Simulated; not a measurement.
## KLiF3 (built on the sites of a database entry of KAgF3): vibrational entropy S against temperature, fitted and tested on a withheld row

System: KLiF3 (built on the sites of a database entry of KAgF3), 1 K, 1 Li and 3 F in the cell, space group Cmmm. Cell as run: a = 3.819, b = 3.819, c = 3.823 Å, angles 90.0, 90.0, 92.7°, 5 atoms. From the study “KLiF3 (built on the sites of a database entry of KAgF3): from the cell to its phonons”.

Method: DFT LDA, scalar-relativistic, plane waves, PAW. Settings shared by all rows: cutoff 420 eV, 12×12×12 k-mesh, 2×2×2 q-mesh, Methfessel-Paxton occupations, smearing width 0.2 eV. The q mesh stands for a supercell only 7.6 Å across, so branches between the solved wavevectors are rough. The phonon runs are without spin polarisation, although the cell has an odd electron count. The starting cell was built on a prototype and not taken from a measurement, so the phase need not exist. These are harmonic frequencies at zero temperature: anharmonic shifts, linewidths and thermal expansion are left out.

Harmonic thermodynamic functions per atom, from the density of states. Interpolated from a 2×2×2 q mesh, rough between the solved points.

The table, with one value held back:

| temperature (K) | vibrational entropy S (J/mol-atom/K) |
| --- | --- |
| 0 | 0.00 |
| 50 | 1.78 |
| 100 | 7.59 |
| 200 | 18.99 |
| 300 | 27.59 |
| 400 | ? |
| 500 | 39.46 |
| 600 | 43.85 |
| 700 | 47.60 |
| 800 | 50.87 |
| 900 | 53.76 |
| 1000 | 56.36 |

Fit the rows given and predict the vibrational entropy S at temperature = 400 K.

**Law.** At high temperature the harmonic entropy is S = 3R [ln(T/θ₀) + 1] + b/T², with kθ₀ the geometric mean of ħω, so S − 3R ln T is a straight line in 1/T² (3R = 24.943 J/(mol K), T in K). Only rows from 300 K up are used. In symbols, S − 3R ln T = c0 + c1 (10⁴/T²), with vibrational entropy S in J/mol-atom/K.

**Fit.** Least squares on 7 rows: the means are 0.0338953 for 10⁴/T² and -115.64 for S − 3R ln T; the sums about the means are Sxx = 0.00758787 and Sxy = 0.0945074. So c1 = Sxy/Sxx = 12.4551 and c0 = -115.64 − c1 × 0.0338953 = -116.062.

| temperature (K) | 10⁴/T² | S − 3R ln T | computed | fit | computed − fit |
| --- | --- | --- | --- | --- | --- |
| 300 | 0.11111 | -114.6817 | 27.59 | 27.594 | -0.004 |
| 500 | 0.04 | -115.5535 | 39.46 | 39.450 | 0.010 |
| 600 | 0.027778 | -115.7112 | 43.85 | 43.845 | 0.005 |
| 700 | 0.020408 | -115.8062 | 47.60 | 47.598 | 0.002 |
| 800 | 0.015625 | -115.8669 | 50.87 | 50.870 | 0.000 |
| 900 | 0.012346 | -115.9149 | 53.76 | 53.767 | -0.007 |
| 1000 | 0.01 | -115.9429 | 56.36 | 56.365 | -0.005 |

The intercept is 3R (1 − ln θ₀), so θ₀ = exp(1 − c0/3R) = 285 K, or 198 cm⁻¹.

**Prediction.** At temperature = 400 K, 10⁴/T² = 0.0625, the fit gives S − 3R ln T = -115.2836, so the law predicts 34.164 J/mol-atom/K. The computed value is 34.18 J/mol-atom/K, 0.016 above the prediction (under 0.1 % of it). The row lies between fitted rows, so this is an interpolation.

Cost of the run (DFPT phonons, LDA, KLiF3, 5 atoms, k-mesh 12×12×12, cutoff 420 eV, q-mesh 2×2×2): 4.3 min of wall time on 8 threads of Intel Xeon 6975P-C (Granite Rapids), shared host.

[Hosts, paths, dates, database ids (printed as entryN), source tags and the programs' standing remarks are cut or masked in the printed files.]
